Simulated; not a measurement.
Entries from a set of simulations; values are calculated unless marked as measured.

```
linear C chain under tension and compression
1.0
     7.50000    0.00000    0.00000
     0.00000    7.50000    0.00000
     0.00000    0.00000    1.28113
C
1
Direct
  0.50000 0.50000 0.00000
# method: DFT PBEsol, plane waves, PAW; relaxation of a chain's period (and 1 further level or step)
# program: unnamed code
# settings of one run: cutoff 420 eV, 1×1×57 k-mesh, Fermi-Dirac occupations, smearing width 0.05 eV, collinear spin, starting moments 0.3 μB
# cost: 11 runs, 90 s in all on 4 threads of Arm Neoverse V1, shared host (the runs of this entry)
# notes: Values taken over the cell’s volume include its vacuum. The program’s warnings: seeded moment not kept. The lead’s cell of one atom keeps the chain straight and evenly spaced; a zigzag or dimerised form may lie lower.
# relaxed cell length: 1.281 Å
# conductance at period × 0.88: 2.00 G₀
# conductance at period × 1.0: 2.00 G₀
# conductance at period × 1.13: 2.00 G₀
# conductance at period × 1.3: 3.00 G₀
# absolute moment at period × 0.88: 0 μB
# absolute moment at period × 1.0: 0 μB
# absolute moment at period × 1.3: 0 μB
```

[Logs are printed without paths, hosts, clocks, repeated set-up lines and the standing remarks that a program may print on its own settings, such as how far it seeks lower states.]

[Hosts, paths, dates, database ids (printed as entryN), source tags and the programs' standing remarks are cut or masked in the printed files.]
